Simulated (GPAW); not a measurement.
# A GW chain in GPAW: GeS (honeycomb monolayer), part 2 of 2

How does a plane-wave GW calculation on GeS (honeycomb monolayer) run from the first input to the gap?

GPAW 26.7.0; LDA and many-body steps on it, plane waves. Known limits of the many-body steps: not at the basis limit; no spin-orbit coupling.

So far. Step 3 (Ground state): The gap is indirect, with the least direct gap 0.19 eV higher. Step 4 (Empty states on the mesh, 12×12×1 mesh, 192 bands): On this mesh the gap is 2.477 eV.

## (5) Screening and self-energy, 12×12×1 mesh, 84 bands, screening to 48 eV

G0W0 replaces the xc potential by the self-energy, built once from these orbitals. Only a window of levels is corrected, while the sums run over the empty bands that the input names.

This step: G0W0 on LDA, plane waves, PAW.

File run.py:

```python
import json
import numpy as np
from gpaw.mpi import world
from gpaw.response.g0w0 import G0W0

gw = G0W0('full.gpw',
    filename='gw',
    kpts=[0, 6, 8, 12],
    bands=(3, 7),
    ecut=48,
    nbands=84,
    truncation='2D',
    integrate_gamma='sphere',
    q0_correction=True,
    frequencies={'type': 'nonlinear', 'domega0': 0.15, 'omega2': 15.0},
    eta=0.1,
    nblocksmax=True)
gw.calculate()
res = {mode: {k: v for k, v in r.items() if k != 'sigma_eskwn'}
       for mode, r in gw.all_results.items()}

if world.rank == 0:
    with open('result.json', 'w') as f:
        json.dump(res, f, default=lambda x: x.tolist())
```

The run is started by

```
$ mpirun -n 4 gpaw python run.py
```

Numbers of over 12 decimals in the logs are rounded to 6 here.

Output:

```text
Using integrator: PointIntegrator
NonLinearFrequencyDescriptor(from 0.000 to 61.556 eV, 153 points)
Nonperiodic BCs:  [False False  True]
Using integrator: PointIntegrator
NonLinearFrequencyDescriptor(from 0.000 to 61.556 eV, 153 points)
Nonperiodic BCs:  [False False  True]
Applying analytical 2D correction to W:
    Evaluating Gamma point contribution to W on a 11x11x1 grid
  ___  _ _ _
 |   || | | |
 | | || | | |
 |__ ||_____|
 |___|

BZ k-points: Symmetries present (total): 6

  [... matrices ...]
144 k-points: 12 x 12 x 1 Monkhorst-Pack grid + [1/24,1/24,0.000000]
19 k-points in the irreducible part of the Brillouin zone
       k-points in crystal coordinates                weights
   0:    -0.00000000   -0.00000000    0.00000000          1/144
   1:     0.08333333   -0.00000000    0.00000000          6/144
   2:     0.16666667   -0.08333333    0.00000000          6/144
   3:     0.16666667   -0.00000000    0.00000000          6/144
   4:     0.25000000   -0.08333333    0.00000000         12/144
   5:     0.25000000   -0.00000000    0.00000000          6/144
   6:     0.33333333   -0.16666667    0.00000000          6/144
   7:     0.33333333   -0.08333333    0.00000000         12/144
   8:     0.33333333   -0.00000000    0.00000000          6/144
   9:     0.33333333    0.33333333    0.00000000          2/144
          ...
  18:     0.50000000    0.50000000    0.00000000          3/144

Distributing spins, k-points and bands (1 x 4 x 4) over 1 process
Number of blocks: 4

Quasi particle states:
k-points (IBZ indices): [0, 6, 8, 12]
Band range: (3, 7)
  [... matrices ...]
Computational parameters:
Plane wave cut-off: 48 eV
Number of bands: 84
Coulomb cutoff: 2D
Broadening: 0.1 eV

fxc modes: GW
Kernel: RPA
Using full-frequency real axis integration
Summing all q:

Calculating screened Coulomb potential
2D Coulomb truncation
NonLinearFrequencyDescriptor(from 0.000 to 61.556 eV, 153 points)
Removing empty qpoint cache files...

Calculating chi0 body with:
    Ground state adapter containing:
    Number of spins: 1
    Number of kpoints: 144
    Number of irreducible kpoints: 19
    Number of completely occupied states: 5
    Number of partially occupied states: 5
    Occupied states memory: 1.38427734375 M / cpu

    Linear response parametrization:
    q_c: [-2.0816681711721685e-17, -2.0816681711721685e-17, 0.0]
    Number of frequency points: 153
    Planewave cutoff: 48.0
    Number of bands: 84
    Number of planewaves: 79
    Broadening (eta): 0.1
    comm.size: 4
    kncomm.size: 1
    blockcomm.size: 4

    Memory estimate of potentially large arrays:
        chi0_wGG: 3.642551 M / cpu
Integrating chi0 body.

Symmetries of q_c:
    Direct symmetries (Uq -> q): 6
    Indirect symmetries (TUq -> q): 6
In total 12 allowed symmetries.

  [... matrices ...]
19 groups of equivalent kpoints. 86.805556% reduction.

Integral kind: spectral function
Integrating chi0 head and wings.

Symmetries of q_c:
    Direct symmetries (Uq -> q): 6
    Indirect symmetries (TUq -> q): 6
In total 12 allowed symmetries.

  [... matrices ...]
19 groups of equivalent kpoints. 86.805556% reduction.

Integral kind: spectral function wings

Calculating chi0 body with:
    Ground state adapter containing:
    Number of spins: 1
    Number of kpoints: 144
    Number of irreducible kpoints: 19
    Number of completely occupied states: 5
    Number of partially occupied states: 5
[... the further q-points ...]

Results:
f:      Occupation numbers
eps:     KS-eigenvalues [eV]
vxc:     KS vxc [eV]
exx:     Exact exchange [eV]
sigma:   Self-energies [eV]
dsigma:  Self-energy derivatives
Z:       Renormalization factors
qp:      QP-energies [eV]

k-point 0 (0): (-0.000, -0.000, 0.000)                GW
band       f     eps     vxc     exx   sigma  dsigma       Z      qp
                                                                   GW
   3   1.000  -2.549 -16.287 -18.309   1.769  -0.337   0.748  -2.738
   4   1.000  -2.549 -16.287 -18.309   1.769  -0.337   0.748  -2.738
   5   0.000   1.096 -13.544  -8.866  -2.918  -0.279   0.782   2.472
   6   0.000   3.166 -14.241  -8.693  -3.522  -0.365   0.733   4.650

k-point 1 (6): (0.333, -0.167, 0.000)                GW
band       f     eps     vxc     exx   sigma  dsigma       Z      qp
                                                                   GW
   3   1.000  -4.409 -14.731 -17.310   2.155  -0.389   0.720  -4.714
   4   1.000  -2.381 -13.757 -15.827   1.518  -0.345   0.743  -2.791
   5   0.000   1.156 -13.393  -8.952  -2.733  -0.322   0.757   2.448
   6   0.000   2.602 -12.459  -7.456  -3.314  -0.366   0.732   3.839

k-point 2 (8): (0.333, -0.000, 0.000)                GW
band       f     eps     vxc     exx   sigma  dsigma       Z      qp
                                                                   GW
   3   1.000  -3.806 -15.425 -17.903   2.097  -0.363   0.733  -4.086
   4   1.000  -2.559 -14.158 -16.204   1.555  -0.355   0.738  -2.922
   5   0.000   0.105 -12.229  -8.074  -2.622  -0.294   0.773   1.290
   6   0.000   2.428 -11.796  -6.988  -3.267  -0.334   0.750   3.584

k-point 3 (12): (0.417, -0.000, 0.000)                GW
band       f     eps     vxc     exx   sigma  dsigma       Z      qp
                                                                   GW
   3   1.000  -4.037 -15.312 -17.884   2.170  -0.371   0.730  -4.330
   4   1.000  -3.004 -14.045 -16.102   1.589  -0.367   0.731  -3.346
   5   0.000   0.097 -12.305  -8.234  -2.603  -0.300   0.769   1.226
   6   0.000   1.932 -11.720  -7.114  -3.068  -0.316   0.760   3.101
```

It took 2.5 min on 4 MPI ranks of Arm Neoverse V1, shared host; peak memory 1.5 GiB; 10 min of CPU time.

This step gave:

```yaml
g0w0_gap_on_the_mesh: 3.965 eV
least_direct_g0w0_gap_on_the_computed_points: 4.212 eV
z_at_the_valence_top: 0.7479
z_at_the_conduction_bottom: 0.7692
starting_gap_on_the_mesh: 2.477 eV
k_of_the_valence_top: 0, 0, 0
k_of_the_conduction_bottom: 0.4167, 0, 0
```

The gap on the mesh goes from 2.48 eV to 3.96 eV, a correction of +1.49 eV.

Limits: finite bands, cutoff and mesh; no spin-orbit coupling. v1 is the top filled band, c1 the lowest empty one. The levels before and after the correction (eV, zero at the valence-band top of each column):

```csv
,conduction bottom,valence top
Kohn-Sham,2.48,0.00
G0W0,3.96,0.00
```

```csv
,level,energy (eV)
Kohn-Sham,Γ v2-v1,-0.169
Kohn-Sham,Γ c1,3.477
Kohn-Sham,Γ c2,5.547
Kohn-Sham,(0.417 0 0) v2,-1.656
Kohn-Sham,(0.417 0 0) v1,-0.624
Kohn-Sham,(0.417 0 0) c1,2.477
Kohn-Sham,(0.417 0 0) c2,4.313
G0W0,Γ v2-v1,0.000
G0W0,Γ c1,5.210
G0W0,Γ c2,7.389
G0W0,(0.417 0 0) v2,-1.592
G0W0,(0.417 0 0) v1,-0.608
G0W0,(0.417 0 0) c1,3.965
G0W0,(0.417 0 0) c2,5.839
```

## (6) Where the time went

Times are wall times on 4 MPI ranks of Arm Neoverse V1, shared host, good to a factor of about two.

```csv
step,time,share,memory (GiB)
relaxation,37 s,14 %,0.89
ground state,5.6 s,2 %,0.63
empty states on the mesh,75 s,28 %,2.5
screening and self-energy,2.5 min,56 %,1.5
```

## (7) Summary of results

```json
{
 "LDA gap": "2.48 eV, indirect",
 "G0W0 gap on the mesh": "3.96 eV",
 "GW settings": "12×12×1 mesh, 84 bands, screening to 48 eV, full frequency, Hilbert transform",
 "known limits": "not at the basis limit; no spin-orbit coupling"
}
```

**Reading.** G0W0 moves the gap on the mesh from 2.48 eV to 3.96 eV (+1.49 eV), with Z of 0.75 and 0.77 at the edges. The dearest step here is «screening and self-energy». Bands and cutoff are finite, so the gap is not at the basis limit. The miss can reach some tenths of an eV and take either sign; the mesh is an error of its own. These stock PAW sets were not made for GW; the filled d or f shell of Ge lies in the frozen core, which bears on start and correction. The many-body steps are scalar-relativistic: spin-orbit coupling is not in them.

[Paths, hosts, dates, memory and timing lines, banners, echoed tables and standing remarks are left out of the program output.]

[Logs are printed without paths, hosts, clocks, repeated set-up lines and the standing remarks that a program may print on its own settings, such as how far it seeks lower states.]

[Runs of the session that timed out or met a known fault of the program may be left out.]

[Hosts, paths, dates, database ids (printed as entryN), source tags and the programs' standing remarks are cut or masked in the printed files.]
